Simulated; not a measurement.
**PbO (honeycomb monolayer): the gap up the ladder of methods**

Aim: the gap of PbO (honeycomb monolayer) at several levels of theory on one structure, with the time that each takes.

Calculated with an electronic-structure code; density functionals, hybrids and G0W0, plane waves, PAW.

## 1. Starting point

The cell holds 2 atoms: 1 Pb and 1 O. Its edges and angles: a = 3.617 Å, b = 3.617 Å, c = 25.000 Å, α = 90.0°, β = 90.0°, γ = 120.0°. Vacuum lies along c.

The structure was relaxed with PBE. The runs that relaxed it are not among those shown. Spin-orbit coupling is left out unless a step names it. The default PAW set here is soft_2. Its files were made with PBE. The Coulomb interaction is cut off across the vacuum.

## 2. PBE on the 6×6×1 mesh

Levels along a band path and on the mesh show where this functional puts the band edges.

This step: DFT, PBE, plane waves, PAW.

Input file input.yaml:

```yaml
crystal:
  lattice:
    - [3.616875005, 0.0, 0.0]
    - [-1.8084375025, 3.1323056367, 0.0]
    - [0.0, 0.0, 25.0]
  atoms:
    - { symbol: Pb, position: [0.3333333333, 0.6666666667, 0.4816239087] }
    - { symbol: O, position: [0.6666666667, 0.3333333333, 0.5183760913] }
  periodic: [true, true, false]
kpoints:
  mp_grid: { grid: [6, 6, 1] }
  band_path:
    path:
      - [0, 0, 0]
      - [0.5, 0, 0]
      - [0.3333333333333, 0.3333333333333, 0]
      - [0, 0, 0]
    npoints: 10
hamiltonian:
  xc: pbe
scf:
  occupations: { method: fermi_dirac, width: 0.02 }
  n_extra_bands: 4
output:
  eigenvalues: true
  forces: true
  stress: true
  write_density: true
  write_potential: true
  elf: true
  volumetric_format: npy
```

Started as:

```sh
dft run input.yaml --threads 4 --pin off --max-ram 13824MiB --backend cpu --events-out ev --progress --plain --runs-dir out
```

Numbers of over 12 decimals in the logs are rounded to 6 here.

The log of the run:

```text
scf.n_extra_bands = 4 over 10 filled bands (N_el = 20.0): the run solves 14 bands
Engine: dft, aarch64-unknown-linux-gnu
Pseudopotentials: kind: paw
Pseudopotential: Pb, paw, valence charge 14, recommended cutoff 420 eV (normal), Pb.paw
Pseudopotential: O, paw, valence charge 6, recommended cutoff 420 eV (normal), O.paw
Functional definition: PBE
  parameter kappa = 0.804
  parameter beta = 0.066725
  exchange = pbe_x(kappa = kappa, mu = beta*pi^2/3)
  correlation = pbe_c(beta = beta)
Crystal: 2 atoms, lattice volume = 283.229 Å³
Basis set: ecut = 420 eV, 5507 PW (Γ), exchange–correlation on 50×50×360 points (8 copies of the dense FFT grid, shifted against one another)
Bands: 14, of which v1, the nominal top of the filled ones, is band 10 counted from 1 (9 counted from 0)
Symmetry: 6 space group operations
Space group: P3m1 (ITA 156), of the structure as read, at distance tolerance 6.6e-5 Å
k-points: 7 of 36 (time reversal used)
Non-local potential: Pb, projectors of the file, l = 0: 2, l = 1: 2, l = 2: 2, l = 3: 2
Non-local potential: O, projectors of the file, l = 0: 2, l = 1: 2, l = 2: 1
PAW form: soft (Blöchl's): semilocal exchange-correlation on the pseudo side does not see the compensation charge
PAW one-centre angular grid: Pb, 590 points (default); XC on 64 Gauss nodes
PAW one-centre angular grid: O, 110 points (default); XC on 64 Gauss nodes
Initial density: superposition of atomic densities (neutral atoms: chi_scale 0, normalization atom), corrected by the library's trained network
Initial wavefunctions: pseudopotential atomic-orbital guess
Functional: x = pbe(κ = 0.804, μ = 0.219515), c = pbe(β = 0.066725)
SCF iter   1: F=—  HF=-12472.898325 eV  |F-HF|=—  |Δ(HF+E_count)|=         —  Δρ=2.02e-3  dr2=1.72e-2  ethr=1.77e-3  ⟨swp⟩=10.7  Hψ=884  notcnv=0
preconditioner: auto → none  [insulator: Δε(μ)=1.837 eV  Ē_g=15.703 eV  σ=0.020 eV  W_gap=1.00  n_scr=12 (ndim 8)  ℏωp=9.9 eV  f_vac=0.801  D(μ)=0.00/eV (n_scr^D=0)  ε∞_Penn≈1.4]
SCF iter   2: F=—  HF=-12472.905187 eV  |F-HF|=—  |Δ(HF+E_count)|=   6.86e-3  Δρ=2.94e-3  dr2=5.52e-2  ethr=8.60e-5  ⟨swp⟩=3.9  Hψ=314  notcnv=0
SCF iter   3: F=—  HF=-12472.898287 eV  |F-HF|=—  |Δ(HF+E_count)|=   6.90e-3  Δρ=1.13e-3  dr2=4.74e-3  ethr=8.60e-5  ⟨swp⟩=4.9  Hψ=263  notcnv=0
SCF iter   4: F=—  HF=-12472.897920 eV  |F-HF|=—  |Δ(HF+E_count)|=   3.68e-4  Δρ=2.48e-4  dr2=1.70e-4  ethr=2.37e-5  ⟨swp⟩=3.9  Hψ=218  notcnv=0
SCF iter   5: F=—  HF=-12472.897975 eV  |F-HF|=—  |Δ(HF+E_count)|=   5.47e-5  Δρ=4.58e-5  dr2=8.36e-6  ethr=8.51e-7  ⟨swp⟩=3.1  Hψ=219  notcnv=0
SCF iter   6: F=—  HF=-12472.898003 eV  |F-HF|=—  |Δ(HF+E_count)|=   2.83e-5  Δρ=1.86e-5  dr2=6.62e-7  ethr=4.18e-8  ⟨swp⟩=3.7  Hψ=232  notcnv=0
SCF iter   7: F=-12472.898006 eV  HF=-12472.898006 eV  |F-HF|=7.57e-8  |Δ(HF+E_count)|=   2.77e-6  Δρ=4.13e-6  dr2=3.44e-8  ethr=5.00e-10  ⟨swp⟩=21.0  Hψ=1082  notcnv=0
SCF 1 converged in 7 iterations: F = -12472.898006 eV  dr2 = 3.44e-8
[...]
NSCF: frozen V_eff on 31 k-points
WARN: The output density's exchange-correlation potential varies sharply where the density is thin. Do not read a vacuum level from v_tot or v_xc, or from such a field of the output density. On a cell that repeats whose density bears no net charge and no dipole along the vacuum's axis use v_es (v_loc + v_h of the components); under efield.dipole_correction with no amplitude use v_es + v_field, which holds any externa [...]
SCF converged after 7 iterations
Free energy (F): -12472.898006 eV
Harris-Foulkes:  -12472.898006 eV  (|F-HF|=7.57e-8)
Internal energy: -12472.898006 eV  (E = F + TS)
E sigma→0 (E₀):  -12472.898006 eV
Fermi energy:    -4.884224 eV
--- Per-component energies (eV) ---
  E_band       = -325.311967
  E_kinetic    = 461.628689
  E_local      = -18949.163010  (includes V_loc(G=0)·N_el)
  E_nonlocal   = 398.739683
  E_hartree    = 9179.566951
  E_xc         = -293.509401
  E_vxc        = -225.112268  (∫ρ·V_xc dr)
  E_paw        = -10563.696834  (= ΣΔE_a)
  E_vpaw       = -370.536836  (= ΣTr[D̂ρ^β])
  E_aug_tail   = 0.002389  (compensation charges beyond the density's cutoff)
  E_ewald      = 7293.533528
  E_smearing   = -0.000000  (= −TS)
  E_closure    = 0.000000  (closes the sum)
  Σ components = -12472.898006   (vs F -12472.898006, Δ=0.00e0)
--- Forces (eV/Å), atoms counted from 1 ---
  atom   1  Pb     0.00000000    -0.00000000    -0.00233737
  atom   2  O      0.00000000     0.00000000     0.00221918
  max |Σ_I F_I| component: 1.18e-4 eV/Å
--- 2D stress c σ (N/m, compression-positive) ---
        0.031594      -0.000000       0.000000
       -0.000000       0.031594       0.000000
        0.000000       0.000000       0.000000
  P = ½ c Tr σ = 0.0316 N/m
--- Band table (eV; the first three rows and the last of 7) ---
  k-point 0: bands = [... 6 lower, -12.3097, -7.0755, -7.0755, -6.2554, -4.0207, -1.3580 (-1.4094°), -0.3831, 0.8646]
  k-point 1: bands = [... 6 lower, -12.3000, -7.7425, -7.2822, -5.9275, -3.3119, -0.9473 (-0.9928°), -0.1348, 0.1942]
  k-point 2: bands = [... 6 lower, -12.4908, -8.1309, -7.6865, -5.8231, -2.7366, -1.3827 (-1.3826°), 0.3376, 1.2564]
  k-point 6: bands = [... 6 lower, -12.6252, -9.1172, -7.3230, -5.9054, -2.0634, -1.1761, -0.2710, 2.8095]
  ° read free of the cell's end (the report's vacuum.weakly_bound_levels)
```

Elapsed: 2.6 s, on 4 threads of Arm Neoverse V1, shared host; peak memory 0.49 GiB; 9.6 s of CPU time.

Numbers from this step:

| Quantity | Value |
| --- | --- |
| filled bands | 10 |
| gap | 1.764 eV |
| valence top at | k = (0.200, 0.200, 0.000) |
| conduction bottom at | Γ |
| least direct gap | 2.235 eV |
| cell height | 25 Å |
| thickness between outer atoms | 0.9188 Å |
| ionisation potential (top face) | 7.109 eV |
| electron affinity (top face) | 5.345 eV |

Over mesh and path the gap is 1.764 eV, from k = (0.200, 0.200, 0.000) to k = Γ. The least direct gap found is 2.235 eV, at k = Γ. On the 6×6×1 mesh alone the same run gives 1.766 eV, so that mesh misses an edge of PBE: 1.766 − 1.764 = +0.002 eV. The program's warnings for this run: xc potential rough in thin density.

## 3. PBE+SOC on the 9×9×1 mesh

This run has two-component orbitals with spin-orbit coupling.

This step: DFT, PBE with spin-orbit coupling, plane waves, PAW.

input.yaml, as its differences from that of step 2:

```diff
@@ -10,3 +10,3 @@
 kpoints:
-  mp_grid: { grid: [6, 6, 1] }
+  mp_grid: { grid: [9, 9, 1] }
   band_path:
@@ -21,4 +21,7 @@
 scf:
-  occupations: { method: fermi_dirac, width: 0.02 }
-  n_extra_bands: 4
+  occupations: { method: fixed }
+  n_extra_bands: 8
+magnetization:
+  noncollinear: true
+  spin_orbit: true
 output:
```

The log of the run:

```text
[...]
non-collinear run that drives no moment, with spin-orbit: no starting moment large enough to seed its density (crystal.atoms[].spin), no starting occupations that ask for one, no magnetisation constraint and no magnetic field, so the semilocal B_xc is pinned to zero
Crystal: 2 atoms, lattice volume = 283.229 Å³
Basis set: ecut = 420 eV, 5507 PW (Γ), exchange–correlation on 50×50×360 points (8 copies of the dense FFT grid, shifted against one another)
Bands: 28, of which v1, the nominal top of the filled ones, is band 20 counted from 1 (19 counted from 0)
Symmetry: 6 space group operations + 6 with time reversal
[...]
k-points: 12 of 81 (time reversal used)
Projection manifold: j_resolved (fully-relativistic pseudo-atomic orbitals)
[...]
--- Forces (eV/Å), atoms counted from 1 ---
  atom   1  Pb     0.00000000    -0.00000000    -0.04653486
  atom   2  O      0.00000000     0.00000000     0.04653887
  max |Σ_I F_I| component: 4.01e-6 eV/Å
--- 2D stress c σ (N/m, compression-positive) ---
       -0.079726      -0.000000      -0.000000
       -0.000000      -0.079726       0.000000
        0.000000       0.000000       0.000000
  P = ½ c Tr σ = -0.0797 N/m
--- Band table (eV; the first three rows and the last of 12) ---
  k-point 0: bands = [... 16 lower, -7.1140, -7.1140, -6.3131, -6.3131, -4.1051, -4.1051, -1.3457 (-1.3837°), -1.3457 (-1.3837°), ... 4 higher]
  k-point 1: bands = [... 16 lower, -7.2679, -7.2248, -6.1067, -6.0968, -3.8464, -3.6924, -1.2022 (-1.2302°), -1.1466 (-1.1866°), ... 4 higher]
  k-point 2: bands = [... 16 lower, -7.5162, -7.4585, -5.9142, -5.9006, -3.1330, -2.9548, -1.3121 (-1.3123°), -0.8394 (-0.8433°), ... 4 higher]
  k-point 11: bands = [... 16 lower, -7.5259, -7.3106, -5.9539, -5.9337, -2.3501, -1.8632, -1.7870, -0.8469, ... 4 higher]
  ° read free of the cell's end (the report's vacuum.weakly_bound_levels)
[key lines of the parts left out:]
SCF converged after 10 iterations
Magnetization: |M| = 0.0000 μB,  M = (+0.0000, +0.0000, +0.0000) μB
Free energy (F): -12511.396153 eV
Fermi energy:    -5.839594 eV
```

The job ended after 24 s (4 threads; peak memory 1.1 GiB).

Numbers from this step:

```
filled bands                    : 20
gap                             : 1.723 eV
valence top at                  : k = (0.200, 0.200, 0.000)
conduction bottom at            : Γ
least direct gap                : 2.173 eV
cell height                     : 25 Å
thickness between outer atoms   : 0.9188 Å
ionisation potential (top face) : 7.096 eV
electron affinity (top face)    : 5.372 eV
```

Over mesh and path the gap is 1.723 eV, from k = (0.200, 0.200, 0.000) to k = Γ. The least direct gap found is 2.173 eV, at k = (0.050, 0.000, 0.000). On the 9×9×1 mesh alone the same run gives 1.734 eV, so that mesh misses an edge of PBE+SOC: 1.734 − 1.723 = +0.011 eV. PBE+SOC against PBE: 1.723 − 1.764 = −0.041 eV. The runs also differ in mesh (6×6×1 and 9×9×1), so how much of this comes from spin-orbit coupling alone is not known. The program's warnings for this run: xc potential rough in thin density.

## 4. r2SCAN on the 9×9×1 mesh

r2SCAN is a meta-GGA: it depends on the kinetic-energy density as well as on the density and its gradient.

This step: DFT, r2SCAN, plane waves, PAW.

Input file input.yaml:

```yaml
crystal:
  lattice:
    - [3.616875005, 0.0, 0.0]
    - [-1.8084375025, 3.1323056367, 0.0]
    - [0.0, 0.0, 25.0]
  atoms:
    - { symbol: Pb, position: [0.3333333333, 0.6666666667, 0.4816239087] }
    - { symbol: O, position: [0.6666666667, 0.3333333333, 0.5183760913] }
  periodic: [true, true, false]
kpoints:
  mp_grid: { grid: [9, 9, 1] }
  band_path:
    path:
      - [0.0, 0.0, 0.0]
      - [0.5, 0.0, 0.0]
      - [0.3333333333, 0.3333333333, 0.0]
      - [0.2, 0.2, 0.0]
    npoints: 1
hamiltonian:
  xc: r2scan
scf:
  occupations: { method: fixed }
  n_extra_bands: 4
output:
  eigenvalues: true
  forces: true
  stress: true
```

The log of the run:

```text
[...]
Crystal: 2 atoms, lattice volume = 283.229 Å³
Basis set: ecut = 500 eV, 7303 PW (Γ), exchange–correlation on 108×108×768 points (64 copies of the dense FFT grid, shifted against one another)
Bands: 14, of which v1, the nominal top of the filled ones, is band 10 counted from 1 (9 counted from 0)
Symmetry: 6 space group operations
[...]
k-point 0: bands = [... 6 lower, -12.7187, -7.3942, -7.3942, -6.5346, -3.9251, -1.1585, -0.2062, 1.1670]
  k-point 1: bands = [... 6 lower, -12.7018, -7.7814, -7.4928, -6.3309, -3.5637, -0.9686, -0.0299, 1.0350]
  k-point 2: bands = [... 6 lower, -12.7178, -8.2853, -7.7391, -6.1407, -2.7652, -0.7305 (-0.7359°), -0.3203, 0.5829]
  k-point 11: bands = [... 6 lower, -12.9819, -9.4384, -7.6619, -6.1789, -1.9378, -1.0033, -0.0542, 3.2111]
  ° read free of the cell's end (the report's vacuum.weakly_bound_levels)
[key lines of the parts left out:]
SCF converged after 8 iterations
Free energy (F): -12488.474635 eV
Fermi energy:    -6.083131 eV
P = ½ c Tr σ = -1.3616 N/m
```

Run time: 6.4 s. Hardware: 4 threads; peak memory 0.96 GiB.

Numbers from this step:

| Item | Value |
| --- | --- |
| gap | 2.148 eV |
| valence top at | k = (0.200, 0.200, 0.000) |
| conduction bottom at | Γ |
| least direct gap | 2.609 eV |
| ionisation potential (top face) | 7.431 eV |
| electron affinity (top face) | 5.282 eV |

Over mesh and listed points the gap is 2.148 eV, from k = (0.200, 0.200, 0.000) to k = Γ. The least direct gap found is 2.609 eV, at k = Γ. On the 9×9×1 mesh alone the same run gives 2.158 eV, so that mesh misses an edge of r2SCAN: 2.158 − 2.148 = +0.010 eV. r2SCAN against PBE: 2.148 − 1.764 = +0.384 eV. The runs also differ in mesh (6×6×1 and 9×9×1) and plane-wave cutoff (420 eV and 500 eV), so how much of this comes from the functional alone is not known.

## 5. HSE06 on the 6×6×1 mesh

HSE06 mixes in a quarter of exact exchange at short range.

This step: DFT, HSE06, plane waves, PAW.

input.yaml, as its differences from that of step 4:

```diff
@@ -10,3 +10,3 @@
 kpoints:
-  mp_grid: { grid: [9, 9, 1] }
+  mp_grid: { grid: [6, 6, 1] }
   band_path:
@@ -19,3 +19,3 @@
 hamiltonian:
-  xc: r2scan
+  xc: hse06
 scf:
@@ -23,5 +23,4 @@
   n_extra_bands: 4
+  convergence: { dr2_threshold: 1.0e-10 }
 output:
   eigenvalues: true
-  forces: true
-  stress: true
```

The log of the run:

```text
[...]
davidson cushion auto → on  (no smearing: the cushion is to keep the highest requested band from converging to the state above it; pin scf.eigensolver.cushion to override)
Crystal: 2 atoms, lattice volume = 283.229 Å³
Basis set: ecut = 420 eV, 5507 PW (Γ)
Bands: 14, of which v1, the nominal top of the filled ones, is band 10 counted from 1 (9 counted from 0)
Symmetry: 6 space group operations
[...]
k-points: 7 of 36 (time reversal used)
[...]
--- Band table (eV; the first three rows and the last of 7) ---
  k-point 0: bands = [... 6 lower, -13.3609, -8.0046, -8.0046, -7.1613, -3.8513, -1.3721, -0.4223, 1.0055]
  k-point 1: bands = [... 6 lower, -13.3468, -8.7357, -8.2280, -6.7897, -3.0936, -0.9420, -0.0539, 0.4892]
  k-point 2: bands = [... 6 lower, -13.5642, -9.1733, -8.6629, -6.6040, -2.4829, -1.0747, 0.3833, 1.2682]
  k-point 6: bands = [... 6 lower, -13.7065, -10.1574, -8.4668, -6.4980, -1.8172, -0.8801, 0.2770, 2.9906]
  the weakly bound empty levels are not read free of the cell's end (exact_exchange)
[key lines of the parts left out:]
Free energy (F): -12476.029516 eV
Fermi energy:    -6.498029 eV
```

The job ended after 61 s (4 threads; peak memory 1.6 GiB).

Numbers from this step:

| Property | Result |
| --- | --- |
| gap | 2.647 eV |
| valence top at | K |
| conduction bottom at | Γ |
| least direct gap | 3.310 eV |
| ionisation potential (top face) | 7.917 eV |
| electron affinity (top face) | 5.271 eV |
| exact-exchange fraction | 0.25 |

Over mesh and listed points the gap is 2.647 eV, from k = (0.333, 0.333, 0.000) to k = Γ. The least direct gap found is 3.310 eV, at k = Γ. HSE06 against PBE: 2.647 − 1.764 = +0.883 eV. Mesh, set of files and cutoff are the same, but the valence top lies at another k point, so this need not be the shift of one pair of states.

## 6. PBE0 on the 6×6×1 mesh

PBE0 mixes in a quarter of exact exchange at all distances.

This step: DFT, PBE0, plane waves, PAW.

input.yaml, as its differences from that of step 5:

```diff
@@ -19,3 +19,3 @@
 hamiltonian:
-  xc: hse06
+  xc: pbe0
 scf:
@@ -23,3 +23,2 @@
   n_extra_bands: 4
-  convergence: { dr2_threshold: 1.0e-10 }
 output:
```

The log of the run:

```text
[...]
Crystal: 2 atoms, lattice volume = 283.229 Å³
Basis set: ecut = 420 eV, 5507 PW (Γ)
Bands: 14, of which v1, the nominal top of the filled ones, is band 10 counted from 1 (9 counted from 0)
Symmetry: 6 space group operations
[...]
k-points: 7 of 36 (time reversal used)
[...]
SCF iter   1: F=—  HF=-12472.900370 eV  |F-HF|=—  |Δ(HF+E_count)|=         —  Δρ=2.07e-3  dr2=1.84e-2  ethr=1.77e-3  ⟨swp⟩=16.3  Hψ=585  notcnv=0
[...]
--- Band table (eV; the first three rows and the last of 7) ---
  k-point 0: bands = [... 6 lower, -13.7818, -8.3907, -8.3907, -7.5655, -3.5235, -1.2560, -0.2936, 1.1770]
  k-point 1: bands = [... 6 lower, -13.7667, -9.1372, -8.6159, -7.1846, -2.7570, -0.8207, 0.0982, 0.8080]
  k-point 2: bands = [... 6 lower, -13.9827, -9.5824, -9.0538, -6.9898, -2.1441, -0.7328, 0.5082, 1.4160]
  k-point 6: bands = [... 6 lower, -14.1237, -10.5721, -8.8703, -6.8677, -1.4711, -0.5309, 0.6528, 3.2625]
  the weakly bound empty levels are not read free of the cell's end (exact_exchange)
[key lines of the parts left out:]
Free energy (F): -12473.075735 eV
Fermi energy:    -6.867724 eV
```

Elapsed: 58 s, on 4 threads; peak memory 1.6 GiB; 3.7 min of CPU time.

This step gave:

```yaml
gap: 3.344 eV
valence_top_at: K
conduction_bottom_at: Γ
least_direct_gap: 4.042 eV
ionisation_potential_top_face: 8.292 eV
electron_affinity_top_face: 4.948 eV
exact_exchange_fraction: 0.25
```

Over mesh and listed points the gap is 3.344 eV, from k = (0.333, 0.333, 0.000) to k = Γ. The least direct gap found is 4.042 eV, at k = Γ. PBE0 against HSE06: 3.344 − 2.647 = +0.697 eV, with the same mesh, files and cutoff, and both edges at the same k points.

## 7. G0W0@PBE, 6×6×1 mesh, 376 empty bands, screening to 70 eV

G0W0 replaces the xc potential by a self-energy built once from the orbitals of the start. Levels are corrected in the window of bands that the input names, at points of the mesh.

This step: G0W0 on PBE, plane waves, PAW.

Input file input.yaml:

```yaml
crystal:
  lattice:
    - [3.616875005, 0.0, 0.0]
    - [-1.8084375025, 3.1323056367, 0.0]
    - [0.0, 0.0, 25.0]
  atoms:
    - { symbol: Pb, position: [0.3333333333, 0.6666666667, 0.4816239087] }
    - { symbol: O, position: [0.6666666667, 0.3333333333, 0.5183760913] }
  periodic: [true, true, false]
kpoints:
  mp_grid: { grid: [6, 6, 1] }
hamiltonian:
  xc: pbe
scf:
  occupations: { method: fixed }
  convergence: { dr2_threshold: 1.0e-10 }
gw:
  n_empty_bands: 376
  ecut_chi: 70.0
  qp_bands: [v2, c2]
  qp_kpoints: band_edges
  screening: { model: contour_deformation }
```

The log of the run:

```text
[...]
Crystal: 2 atoms, lattice volume = 283.229 Å³
Basis set: ecut = 420 eV, 5507 PW (Γ)
Bands: 14, of which v1, the nominal top of the filled ones, is band 10 counted from 1 (9 counted from 0)
Symmetry: 6 space group operations
[...]
k-points: 7 of 36 (time reversal used)
[...]
1    12     -0.9447    -1.2074    -0.9576    -2.3344  0.8973    -0.7748    -0.7754  root
[...]
6     9     -7.3227   -23.8151     4.9797   -18.2453  0.6231    -7.9126    -7.9127  root
     6    10     -5.9052   -20.2901     2.2738   -17.3313  0.7301    -6.6054    -6.5903  root
     6    11     -2.0633    -9.8540    -2.6680   -13.4292  0.7513    -1.1267    -1.1562  root
     6    12     -1.1761    -8.3534    -2.8972   -12.1090  0.7357    -0.3145    -0.3177  root
[key lines of the parts left out:]
SCF converged after 9 iterations
Free energy (F): -12472.898046 eV
Fermi energy:    -5.786948 eV
```

Run time: 2.6 min. Hardware: 4 threads; peak memory 3.1 GiB; 9.9 min of CPU time.

This step gave:

- bands summed: 386
- plane waves in the screening matrix: 413
- G0W0 gap over the corrected points: 2.975 eV
- k of the valence top: 0.1667, 0.1667, 0
- k of the conduction bottom: 0, 0, 0
- starting gap on the mesh: 1.766 eV
- Z at the valence top: 0.6981
- Z at the conduction bottom: 0.8027
- least direct G0W0 gap over the corrected points: 3.473 eV

Over all 7 irreducible mesh points the G0W0 gap is 2.975 eV, from k = (0.167, 0.167, 0.000) to k = Γ. The PBE gap of this run on the mesh is 1.766 eV. The two states that bound the G0W0 gap lie that far apart at the start, so the correction of the gap is 2.975 − 1.766 = +1.209 eV.

(Part 1 of 2 ends here.)

[Paths, hosts, dates, memory and timing lines, banners, echoed tables and standing remarks are left out of the program output.]

[Logs are printed without paths, hosts, clocks, repeated set-up lines and the standing remarks that a program may print on its own settings, such as how far it seeks lower states.]

[Runs of the session that timed out or met a known fault of the program may be left out.]

[Cells called generated may have been cut or substituted from an entry of the Crystallography Open Database or the Materials Project.]

[Hosts, paths, dates, database ids (printed as entryN), source tags and the programs' standing remarks are cut or masked in the printed files.]
